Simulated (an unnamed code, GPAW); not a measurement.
# Work function of a 11-layer slab of Au(110) at several levels

How far do functional and basis move the work function of a 11-layer slab of Au(110)?

Main program and level: GPAW 26.7.0 and the unnamed code; unnamed-code plane waves; slab in vacuum with a dipole correction, relaxation, in the first sound run; inputs show where later runs differ.

**1. Set-up**

The cell holds 11 atoms: 11 Au. Cell: a = 4.080 Å, b = 2.885 Å, c = 32.425 Å, α = 90.0°, β = 90.0°, γ = 90.0°. Vacuum lies along c.

**2. Relaxing the atoms**

The atoms are relaxed first, since the surface dipole, and with it the work function, follows the positions of the outer layers. The lowest 5 atoms are held at bulk positions and keep their forces.

Contents of input.yaml:

```yaml
crystal:
  lattice:
    - [4.08, 0.0, 0.0]
    - [0.0, 2.8849956672, 0.0]
    - [0.0, 0.0, 32.4249783362]
  atoms:
    - { symbol: Au, position: [0.0, 0.0, 0.2775637938] }
    - { symbol: Au, position: [0.5, 0.5, 0.322051035] }
    - { symbol: Au, position: [0.0, 0.0, 0.3665382763] }
    - { symbol: Au, position: [0.5, 0.5, 0.4110255175] }
    - { symbol: Au, position: [0.0, 0.0, 0.4555127588] }
    - { symbol: Au, position: [0.5, 0.5, 0.5] }
    - { symbol: Au, position: [0.0, 0.0, 0.5444872412] }
    - { symbol: Au, position: [0.5, 0.5, 0.5889744825] }
    - { symbol: Au, position: [0.0, 0.0, 0.6334617237] }
    - { symbol: Au, position: [0.5, 0.5, 0.677948965] }
    - { symbol: Au, position: [0.0, 0.0, 0.7224362062] }
kpoints:
  mp_grid: { grid: [8, 11, 1] }
hamiltonian:
  xc: pbe
scf:
  occupations: { method: fermi_dirac, width: 0.1 }
efield:
  axis: 3
  dipole_correction: true
  ramp_width: 0.05
relax:
  f_tol: 0.02
  max_steps: 60
  constraints: [{ sites: [0, 1, 2, 3, 4] }]
output:
  write_potential: true
  write_density: true
  volumetric_format: npy
```

Run with:

```
> dft run input.yaml --threads 4 --pin off --max-ram 8192MiB --backend cpu --events-out ev --progress --plain --runs-dir out
```

Numbers of over 12 decimals in the logs are rounded to 6 here.

What it wrote:

```text
Engine: dft, aarch64-unknown-linux-gnu
Pseudopotentials: kind: paw
Pseudopotential: Au, paw, valence charge 19, recommended cutoff 420 eV (normal), Au.paw
Functional definition: PBE
  parameter kappa = 0.804
  parameter beta = 0.066725
  exchange = pbe_x(kappa = kappa, mu = beta*pi^2/3)
  correlation = pbe_c(beta = beta)
Crystal: 11 atoms, lattice volume = 381.667 Å³
Basis set: ecut = 420 eV, 7473 PW (Γ), exchange–correlation on 60×40×450 points (8 copies of the dense FFT grid, shifted against one another)
Bands: 126, of which v1, the nominal top of the filled ones, is band 105 counted from 1 (104 counted from 0)
Symmetry: 4 space group operations
k-points: 30 of 88
Non-local potential: Au, projectors of the file, l = 0: 3, l = 1: 2, l = 2: 2, l = 3: 1
PAW form: soft (Blöchl's): semilocal exchange-correlation on the pseudo side does not see the compensation charge
PAW one-centre angular grid: Au, 590 points (default); XC on 64 Gauss nodes
Initial density: superposition of atomic densities (neutral atoms: chi_scale 0, normalization atom), corrected by the library's trained network
Initial wavefunctions: pseudopotential atomic-orbital guess
Functional: x = pbe(κ = 0.804, μ = 0.219515), c = pbe(β = 0.066725)
SCF iter   1: F=—  HF=-144641.163350 eV  |F-HF|=—  |Δ(HF+E_count)|=         —  Δρ=3.73e-3  dr2=1.93e0  ethr=1.77e-3  p=0.000 e·Å  D=7.32e-14 V/Å  ΔV_dip=-0.00 eV  dr2_dipole=2.09e-7  V_vac-E_F(+/−)=4.42/4.42 eV  ⟨swp⟩=6.9  Hψ=14964  notcnv=0  defer=176
efield: sawtooth ramp at fractional position 0.9750 (placed from the atoms, in the widest stretch of the axis that holds none; the zero of the levels goes with the place), width 0.0500; the density the first Hamiltonian is built on has a dipole p = 0.000 e·Å; the dipole correction subtracts the counter field D = 7.32e-14 V/Å, which shifts the + side's vacuum level by -0.00 eV against the − side's; the planar-averaged density in the ramp window peaks in size at 5.9e-6 e/Å³
preconditioner: auto → LDOS  [metal: Δε(μ)=0.046 eV  Ē_g=9.331 eV  σ=0.100 eV  W_gap=0.11  n_scr=84 (ndim 8)  ℏωp=20.9 eV  f_vac=0.476  D(μ)=2.41/eV (n_scr^D=10)  β→1.0]
SCF iter   2: F=—  HF=-144641.119998 eV  |F-HF|=—  |Δ(HF+E_count)|=   4.34e-2  Δρ=2.13e-3  dr2=3.10e-1  ethr=9.26e-4  p=0.000 e·Å  D=1.08e-5 V/Å  ΔV_dip=-0.00 eV  dr2_dipole=1.61e-7  V_vac-E_F(+/−)=5.08/5.08 eV  ⟨swp⟩=2.0  Hψ=4485  notcnv=0  defer=272
SCF iter   3: F=—  HF=-144641.105407 eV  |F-HF|=—  |Δ(HF+E_count)|=   1.46e-2  Δρ=3.35e-4  dr2=8.42e-4  ethr=1.48e-4  p=0.000 e·Å  D=3.37e-6 V/Å  ΔV_dip=-0.00 eV  dr2_dipole=2.24e-8  V_vac-E_F(+/−)=4.90/4.90 eV  ⟨swp⟩=1.9  Hψ=3648  notcnv=0  defer=272
SCF iter   4: F=—  HF=-144641.106820 eV  |F-HF|=—  |Δ(HF+E_count)|=   1.41e-3  Δρ=2.05e-4  dr2=5.98e-4  ethr=4.03e-7  p=0.000 e·Å  D=4.13e-9 V/Å  ΔV_dip=-0.00 eV  dr2_dipole=1.10e-13  V_vac-E_F(+/−)=4.92/4.92 eV  ⟨swp⟩=3.0  Hψ=8655  notcnv=0  defer=269
SCF iter   5: F=—  HF=-144641.106750 eV  |F-HF|=—  |Δ(HF+E_count)|=   7.01e-5  Δρ=5.05e-5  dr2=2.18e-5  ethr=2.86e-7  p=0.000 e·Å  D=3.28e-7 V/Å  ΔV_dip=-0.00 eV  dr2_dipole=5.61e-16  V_vac-E_F(+/−)=4.92/4.92 eV  ⟨swp⟩=2.1  Hψ=5354  notcnv=0  defer=267
SCF iter   6: F=-144641.106743 eV  HF=-144641.106748 eV  |F-HF|=4.99e-6  |Δ(HF+E_count)|=   1.94e-6  Δρ=2.72e-5  dr2=6.63e-6  ethr=4.78e-9  p=0.000 e·Å  D=1.90e-7 V/Å  ΔV_dip=-0.00 eV  dr2_dipole=1.38e-13  V_vac-E_F(+/−)=4.93/4.93 eV  ⟨swp⟩=13.5  Hψ=37238  notcnv=0
SCF 1 converged in 6 iterations: F = -144641.106743 eV  dr2 = 6.63e-6
  greatest PAW one-centre occupation: 1.000 electrons in one spin orbital (limit 2), on the Au atom at site 9 (counted from 0), in its partial waves of l = 0
relax step   1: F+E_penalty+E_count = -144641.10674325 eV  Δ(F+E_penalty+E_count) = +0.000e0 eV  max|allowed force component| = 6.506e-1 eV/Å  Δτ_max = 0.0000 Å  (6 SCF iters, dr2 threshold 1.00e-5 eV, accepted)
Initial density: handed on by an earlier stage of this run
Initial wavefunctions: those handed on with the density
iter 1 solved again at ethr=4.88e-5 eV; its pass at ethr=3.10e-3 eV (dr2=1.02e-1 eV) is discarded
SCF iter   1: F=—  HF=-144641.207536 eV  |F-HF|=—  |Δ(HF+E_count)|=         —  Δρ=4.40e-3  dr2=9.29e-2  ethr=4.88e-5  p=-0.000 e·Å  D=-1.52e-6 V/Å  ΔV_dip=0.00 eV  dr2_dipole=5.01e-4  V_vac-E_F(+/−)=4.95/4.95 eV  ⟨swp⟩=2.1  Hψ=14818  notcnv=0  defer=285
efield: sawtooth ramp at fractional position 0.9750 (handed on by an earlier solve), width 0.0500; the density the first Hamiltonian is built on has a dipole p = -0.000 e·Å; the dipole correction subtracts the counter field D = -1.52e-6 V/Å, which shifts the + side's vacuum level by +0.00 eV against the − side's; the planar-averaged density in the ramp window peaks in size at 8.8e-6 e/Å³
preconditioner: auto → LDOS  [metal: Δε(μ)=0.036 eV  Ē_g=9.409 eV  σ=0.100 eV  W_gap=0.09  n_scr=84 (ndim 8)  ℏωp=20.9 eV  f_vac=0.473  D(μ)=2.59/eV (n_scr^D=10)  β→1.0]
SCF iter   2: F=—  HF=-144641.206450 eV  |F-HF|=—  |Δ(HF+E_count)|=   1.09e-3  Δρ=2.66e-3  dr2=9.36e-2  ethr=4.45e-5  p=0.005 e·Å  D=2.20e-3 V/Å  ΔV_dip=-0.07 eV  dr2_dipole=8.95e-3  V_vac-E_F(+/−)=4.86/4.93 eV  ⟨swp⟩=2.1  Hψ=6097  notcnv=0  defer=285
SCF iter   3: F=—  HF=-144641.190065 eV  |F-HF|=—  |Δ(HF+E_count)|=   1.64e-2  Δρ=5.15e-4  dr2=1.46e-3  ethr=4.45e-5  p=-0.001 e·Å  D=-5.40e-4 V/Å  ΔV_dip=0.02 eV  dr2_dipole=1.84e-4  V_vac-E_F(+/−)=4.95/4.93 eV  ⟨swp⟩=2.0  Hψ=5752  notcnv=0  defer=285
SCF iter   4: F=—  HF=-144641.189764 eV  |F-HF|=—  |Δ(HF+E_count)|=   3.01e-4  Δρ=2.65e-4  dr2=4.00e-4  ethr=7.00e-7  p=-0.000 e·Å  D=-2.04e-4 V/Å  ΔV_dip=0.01 eV  dr2_dipole=8.44e-6  V_vac-E_F(+/−)=4.94/4.93 eV  ⟨swp⟩=2.9  Hψ=7749  notcnv=0  defer=286
SCF iter   5: F=-144641.189649 eV  HF=-144641.189669 eV  |F-HF|=1.94e-5  |Δ(HF+E_count)|=   9.52e-5  Δρ=6.56e-5  dr2=2.39e-5  ethr=1.27e-8  p=-0.001 e·Å  D=-3.75e-4 V/Å  ΔV_dip=0.01 eV  dr2_dipole=5.08e-7  V_vac-E_F(+/−)=4.94/4.93 eV  ⟨swp⟩=12.4  Hψ=36593  notcnv=0
SCF 2 converged in 5 iterations: F = -144641.189649 eV  dr2 = 2.39e-5
  greatest PAW one-centre occupation: 1.000 electrons in one spin orbital (limit 2), on the Au atom at site 7 (counted from 0), in its partial waves of l = 0
relax step   2: F+E_penalty+E_count = -144641.18964931 eV  Δ(F+E_penalty+E_count) = -8.291e-2 eV  max|allowed force component| = 1.678e-1 eV/Å  Δτ_max = 0.1944 Å  (5 SCF iters, dr2 threshold 2.65e-5 eV, accepted)
[...]
SCF iter   4: F=—  HF=-144641.240760 eV  |F-HF|=—  |Δ(HF+E_count)|=   6.61e-4  Δρ=5.10e-4  dr2=1.60e-3  ethr=2.22e-6  p=-0.000 e·Å  D=-2.15e-4 V/Å  ΔV_dip=0.01 eV  dr2_dipole=9.54e-5  V_vac-E_F(+/−)=4.95/4.94 eV  ⟨swp⟩=3.0  Hψ=7753  notcnv=0  defer=294
SCF iter   5: F=—  HF=-144641.240207 eV  |F-HF|=—  |Δ(HF+E_count)|=   5.53e-4  Δρ=1.02e-4  dr2=6.89e-5  ethr=7.67e-7  p=-0.002 e·Å  D=-7.17e-4 V/Å  ΔV_dip=0.02 eV  dr2_dipole=6.63e-6  V_vac-E_F(+/−)=4.96/4.94 eV  ⟨swp⟩=2.0  Hψ=5787  notcnv=0  defer=291
SCF iter   6: F=—  HF=-144641.240193 eV  |F-HF|=—  |Δ(HF+E_count)|=   1.49e-5  Δρ=2.43e-5  dr2=3.76e-6  ethr=3.29e-8  p=-0.002 e·Å  D=-7.88e-4 V/Å  ΔV_dip=0.03 eV  dr2_dipole=3.85e-7  V_vac-E_F(+/−)=4.97/4.94 eV  ⟨swp⟩=2.1  Hψ=5936  notcnv=0  defer=291
SCF iter   7: F=-144641.240193 eV  HF=-144641.240193 eV  |F-HF|=1.53e-7  |Δ(HF+E_count)|=   1.68e-7  Δρ=6.70e-6  dr2=1.91e-7  ethr=8.42e-10  p=-0.002 e·Å  D=-7.90e-4 V/Å  ΔV_dip=0.03 eV  dr2_dipole=8.72e-9  V_vac-E_F(+/−)=4.97/4.94 eV  ⟨swp⟩=12.6  Hψ=31505  notcnv=0
SCF 3 converged in 7 iterations: F = -144641.240193 eV  dr2 = 1.91e-7
relax step   3: F+E_penalty+E_count = -144641.24019283 eV  Δ(F+E_penalty+E_count) = -5.054e-2 eV  max|allowed force component| = 7.051e-2 eV/Å  Δτ_max = 0.1919 Å  (7 SCF iters, dr2 threshold 1.76e-6 eV, accepted)
SCF iter   1: F=—  HF=-144641.246543 eV  |F-HF|=—  |Δ(HF+E_count)|=         —  Δρ=1.83e-3  dr2=1.45e-2  ethr=7.89e-5  p=-0.002 e·Å  D=-7.90e-4 V/Å  ΔV_dip=0.03 eV  dr2_dipole=1.58e-4  V_vac-E_F(+/−)=4.98/4.95 eV  ⟨swp⟩=4.6  Hψ=9386  notcnv=0  defer=291
efield: sawtooth ramp at fractional position 0.9750 (handed on by an earlier solve), width 0.0500; the density the first Hamiltonian is built on has a dipole p = -0.002 e·Å; the dipole correction subtracts the counter field D = -7.90e-4 V/Å, which shifts the + side's vacuum level by +0.03 eV against the − side's; the planar-averaged density in the ramp window peaks in size at 1.2e-5 e/Å³
preconditioner: auto → LDOS  [metal: Δε(μ)=0.028 eV  Ē_g=9.296 eV  σ=0.100 eV  W_gap=0.07  n_scr=84 (ndim 8)  ℏωp=20.9 eV  f_vac=0.465  D(μ)=2.69/eV (n_scr^D=10)  β→1.0]
SCF iter   2: F=—  HF=-144641.246753 eV  |F-HF|=—  |Δ(HF+E_count)|=   2.10e-4  Δρ=1.32e-3  dr2=1.95e-2  ethr=6.95e-6  p=0.002 e·Å  D=8.79e-4 V/Å  ΔV_dip=-0.03 eV  dr2_dipole=4.83e-3  V_vac-E_F(+/−)=4.92/4.95 eV  ⟨swp⟩=2.7  Hψ=7127  notcnv=0  defer=287
SCF iter   3: F=—  HF=-144641.243356 eV  |F-HF|=—  |Δ(HF+E_count)|=   3.40e-3  Δρ=2.79e-4  dr2=8.66e-4  ethr=6.95e-6  p=-0.002 e·Å  D=-1.05e-3 V/Å  ΔV_dip=0.03 eV  dr2_dipole=2.61e-4  V_vac-E_F(+/−)=4.98/4.94 eV  ⟨swp⟩=2.0  Hψ=5672  notcnv=0  defer=287
SCF iter   4: F=—  HF=-144641.243294 eV  |F-HF|=—  |Δ(HF+E_count)|=   6.18e-5  Δρ=1.93e-4  dr2=2.21e-4  ethr=4.14e-7  p=-0.002 e·Å  D=-7.29e-4 V/Å  ΔV_dip=0.02 eV  dr2_dipole=1.23e-5  V_vac-E_F(+/−)=4.97/4.94 eV  ⟨swp⟩=3.0  Hψ=6595  notcnv=0  defer=287
SCF iter   5: F=—  HF=-144641.243254 eV  |F-HF|=—  |Δ(HF+E_count)|=   3.95e-5  Δρ=7.32e-5  dr2=3.18e-5  ethr=1.06e-7  p=-0.002 e·Å  D=-8.93e-4 V/Å  ΔV_dip=0.03 eV  dr2_dipole=4.74e-7  V_vac-E_F(+/−)=4.97/4.94 eV  ⟨swp⟩=2.0  Hψ=5471  notcnv=0  defer=287
SCF iter   6: F=—  HF=-144641.243130 eV  |F-HF|=—  |Δ(HF+E_count)|=   1.25e-4  Δρ=1.76e-5  dr2=2.30e-6  ethr=1.52e-8  p=-0.002 e·Å  D=-9.57e-4 V/Å  ΔV_dip=0.03 eV  dr2_dipole=1.37e-8  V_vac-E_F(+/−)=4.97/4.94 eV  ⟨swp⟩=2.0  Hψ=5753  notcnv=0  defer=287
SCF iter   7: F=—  HF=-144641.243129 eV  |F-HF|=—  |Δ(HF+E_count)|=   5.31e-7  Δρ=4.33e-6  dr2=1.04e-7  ethr=4.78e-11  p=-0.002 e·Å  D=-9.73e-4 V/Å  ΔV_dip=0.03 eV  dr2_dipole=7.24e-10  V_vac-E_F(+/−)=4.97/4.94 eV  ⟨swp⟩=10.3  Hψ=31188  notcnv=0
SCF iter   8: F=-144641.243129 eV  HF=-144641.243129 eV  |F-HF|=1.05e-9  |Δ(HF+E_count)|=   1.92e-8  Δρ=1.10e-6  dr2=6.65e-9  ethr=4.78e-11  p=-0.002 e·Å  D=-9.72e-4 V/Å  ΔV_dip=0.03 eV  dr2_dipole=1.31e-10  V_vac-E_F(+/−)=4.97/4.94 eV  ⟨swp⟩=10.7  Hψ=27045  notcnv=0
SCF 4 converged in 8 iterations: F = -144641.243129 eV  dr2 = 6.65e-9
relax step   4: F+E_penalty+E_count = -144641.24312919 eV  Δ(F+E_penalty+E_count) = -2.936e-3 eV  max|allowed force component| = 7.072e-3 eV/Å  Δτ_max = 0.0620 Å  (8 SCF iters, accepted)
NSCF: frozen V_eff on 30 k-points
the band table was solved once a step of the walk had ended and its energy, with any forces and stress, was formed, with the checks that follow a solve (19613 applications of the Hamiltonian). They found nothing against the state; the energy, forces and stress were not computed again (output.eigenvalues in the input reference)
SCF converged after 8 iterations
Free energy (F): -144641.243129 eV
Harris-Foulkes:  -144641.243129 eV  (|F-HF|=1.05e-9)
Internal energy: -144641.151408 eV  (E = F + TS)
E sigma→0 (E₀):  -144641.197268 eV
Entropy (-TS):   -0.091722 eV (-8.338 meV/atom)
Fermi energy:    7.554912 eV
Dipole field:    D = -0.000983 V/Å  (p = -0.002073 e·Å, saw-weighted, corrected)
Work function:   Φ+ = 4.9749 eV   Φ− = 4.9430 eV
Levels:          The Fermi level and band energies are counted from a zero that moves with the ramp; work functions are not
--- Per-component energies (eV) ---
  E_band       = -4952.584254
  E_kinetic    = 6649.781167
  E_local      = -466069.242243  (includes V_loc(G=0)·N_el)
  E_nonlocal   = 818.427182
  E_hartree    = 230325.042661
  E_xc         = -2504.201162
  E_vxc        = -3022.002532  (∫ρ·V_xc dr)
  E_paw        = -106775.344125  (= ΣΔE_a)
  E_vpaw       = -3979.672284  (= ΣTr[D̂ρ^β])
  E_aug_tail   = 0.015967  (compensation charges beyond the density's cutoff)
  E_efield     = 0.000001  (sawtooth field / dipole correction)
  E_vefield    = 0.029320  (∫n·V_field dr)
  E_ewald      = 192914.369145
  E_smearing   = -0.091722  (= −TS)
  E_closure    = -0.000000  (closes the sum)
  Σ components = -144641.243129   (vs F -144641.243129, Δ=0.00e0)
--- Forces (eV/Å), atoms counted from 1 ---
  atom   1  Au     0.00000000    -0.00000000    -0.01345018
  atom   2  Au     0.00000000    -0.00000000    -0.66274933
  atom   3  Au     0.00000000     0.00000000     0.00219235
  atom   4  Au     0.00000000     0.00000000     0.21214970
  atom   5  Au     0.00000000     0.00000000     0.44144142
  atom   6  Au     0.00000000     0.00000000     0.00168490
  atom   7  Au     0.00000000     0.00000000     0.00253217
  atom   8  Au     0.00000000     0.00000000     0.00459420
  atom   9  Au     0.00000000     0.00000000     0.00707151
  atom  10  Au     0.00000000     0.00000000     0.00213266
  atom  11  Au     0.00000000     0.00000000     0.00244869
  max |Σ_I F_I| component: 4.81e-5 eV/Å
--- Band table (eV; the first three rows and the last of 30) ---
  k-point 0: bands = [... 101 lower, 5.7546, 5.9357, 5.9899, 6.4682, 7.4465, 8.7478, 9.3025, 10.2025, ... 17 higher]
  k-point 1: bands = [... 101 lower, 5.7864, 5.8723, 5.9753, 6.5490, 7.5975, 8.9475, 9.9123, 10.4111, ... 17 higher]
  k-point 2: bands = [... 101 lower, 5.8460, 5.8844, 5.9737, 6.7851, 8.0211, 9.4801, 10.9582, 11.2848, ... 17 higher]
  k-point 29: bands = [... 101 lower, 8.1242, 8.2704, 9.2100, 9.3946, 10.0377, 10.3441, 10.7231, 11.0162, ... 17 higher]
--- Relaxed structure (4 steps of the walk, 4 accepted, 0 SCFs on fresh bases) ---
  F+E_penalty+E_count = -144641.24312919 eV   max|allowed force component| = 7.072e-3 eV/Å
  atoms:
    - { symbol: Au, position: [0.0, 0.0, 0.2775637938] }
    - { symbol: Au, position: [0.5, 0.500000, 0.322051] }
    - { symbol: Au, position: [0.0, 0.0, 0.366538] }
    - { symbol: Au, position: [0.5, 0.500000, 0.411026] }
    - { symbol: Au, position: [0.0, 0.0, 0.455513] }
    - { symbol: Au, position: [0.5, 0.500000, 0.503145] }
    - { symbol: Au, position: [0.0, 3.0532237257742815e-18, 0.549381] }
    - { symbol: Au, position: [0.5, 0.500000, 0.596471] }
    - { symbol: Au, position: [0.0, 5.505927615183797e-18, 0.642287] }
    - { symbol: Au, position: [0.5, 0.500000, 0.691286] }
    - { symbol: Au, position: [0.0, 6.693408131174083e-18, 0.733165] }
```

Run time: 5.3 min. Hardware: 4 threads of Arm Neoverse N1, shared host; peak memory 1.7 GiB.

Step by step:

```csv
step,energy less that of the first step (eV),largest force component (eV/Å)
1,0.0000,0.6506
2,-0.0829,0.1678
3,-0.1334,0.0705
4,-0.1364,0.0071
```

The run keeps the 4 symmetry operations that it works with, so distortions that break them were not tested.

The atoms that moved most (Å):

```
atom     dx     dy     dz  length
Au10  0.000  0.000  0.432   0.432
Au11  0.000  0.000  0.348   0.348
 Au9  0.000  0.000  0.286   0.286
 Au8  0.000  0.000  0.243   0.243
 Au7  0.000  0.000  0.159   0.159
 Au6  0.000  0.000  0.102   0.102
```

The relaxed structure:

```cif
data_structure
_symmetry_space_group_name_H-M 'P 1'
_symmetry_Int_Tables_number 1
_cell_length_a 4.0800
_cell_length_b 2.8850
_cell_length_c 32.4250
_cell_angle_alpha 90.000
_cell_angle_beta 90.000
_cell_angle_gamma 90.000
_cell_volume 381.67
loop_
_atom_site_label
_atom_site_type_symbol
_atom_site_fract_x
_atom_site_fract_y
_atom_site_fract_z
_atom_site_occupancy
Au1 Au 0.00000 0.00000 0.27756 1
Au2 Au 0.50000 0.50000 0.32205 1
Au3 Au 0.00000 0.00000 0.36654 1
Au4 Au 0.50000 0.50000 0.41103 1
Au5 Au 0.00000 0.00000 0.45551 1
Au6 Au 0.50000 0.50000 0.50315 1
Au7 Au 0.00000 0.00000 0.54938 1
Au8 Au 0.50000 0.50000 0.59647 1
Au9 Au 0.00000 0.00000 0.64229 1
Au10 Au 0.50000 0.50000 0.69129 1
Au11 Au 0.00000 0.00000 0.73316 1
```

This step gave:

```yaml
free_energy: -144641.2431 eV
smearing_term_ts: 0.09172 eV
symmetry_operations: 4
upper_work_function: 4.975 eV
lower_work_function: 4.943 eV
dipole_along_the_normal: -0.002073 e·Å
dipole_field: -9.83e-4 V/Å
vacuum_level_above: 12.53 eV
vacuum_level_below: 12.50 eV
```

The electrostatic potential energy of an electron (with the applied field's), less the Fermi level, planar mean oscillates, so the rows of the table below give means over windows of 1.44 Å about each position, cut where the curve ends. Its maxima inside the range that stand out by 2 % of the span (Å: eV): 9.7: -7.20, 11.1: -7.61, 12.5: -7.65, 14.1: -7.63, 15.6: -5.89, 17.0: -6.61, 18.6: -6.12, 20.0: -6.78, 21.6: -5.11, 23.2: -8.50. Its minima: 9.1: -8.93, 10.5: -9.61, 11.8: -9.74, 13.3: -9.75, 14.7: -9.59, 16.3: -9.45, 17.9: -9.43, 19.3: -9.47, 20.8: -9.36, 22.5: -9.54, 23.6: -9.15.

Electrostatic potential energy of an electron (with the applied field's), less the Fermi level, planar mean against z; means over each step:

z (Å), electrostatic potential energy of an electron (with the applied field's), less the Fermi level, planar mean (eV) and a bar from the least value:
```
     0.72       4.95 ##############################
     2.16       4.94 ##############################
     3.60       4.94 ##############################
     5.04       4.94 ##############################
     6.48       4.88 ##############################
     7.92       1.31 ######################
     9.36      -7.99 ##
    10.80      -8.65 
    12.24      -8.74 
    13.68      -8.73 
    15.12      -7.96 ##
    16.56      -8.14 #
    18.00      -8.05 ##
    19.44      -8.19 #
    20.88      -7.90 ##
    22.32      -8.16 #
    23.76      -7.49 ###
    25.20       3.49 ###########################
    26.64       4.95 ##############################
    28.08       4.97 ##############################
    29.52       4.97 ##############################
    30.96       4.97 ##############################
```

The valence density, planar mean oscillates, so the rows of the table below give means over windows of 1.44 Å about each position, cut where the curve ends. Its maxima inside the range that stand out by 2 % of the span (Å: e/Å³): 9.1: 1.46, 10.4: 1.50, 11.8: 1.50, 13.3: 1.49, 14.7: 1.49, 16.3: 1.49, 17.9: 1.49, 19.3: 1.50, 20.8: 1.48, 22.5: 1.50, 23.8: 1.49. Its minima: 9.7: 0.731, 11.1: 0.730, 12.5: 0.731, 14.0: 0.731, 15.6: 0.586, 17.0: 0.652, 18.6: 0.605, 20.0: 0.666, 21.6: 0.536, 23.1: 0.839.

The valence density, planar mean by z; means over each step:

```csv
z (Å),"valence density, planar mean (e/Å³)"
5.04,5.5e-5
6.48,0.00275
7.92,0.240
9.36,1.10
10.80,1.12
12.24,1.12
13.68,1.12
15.12,1.06
16.56,1.08
18.00,1.08
19.44,1.09
20.88,1.08
22.32,1.10
23.76,1.08
25.20,0.0767
26.64,0.00105
28.08,2.1e-5
```

The relaxation lowered the energy of the cell by 0.136 eV.

(Part 1 of 3 ends here.)

[Logs are printed without paths, hosts, clocks, repeated set-up lines and the standing remarks that a program may print on its own settings, such as how far it seeks lower states.]

[Hosts, paths, dates, database ids (printed as entryN), source tags and the programs' standing remarks are cut or masked in the printed files.]
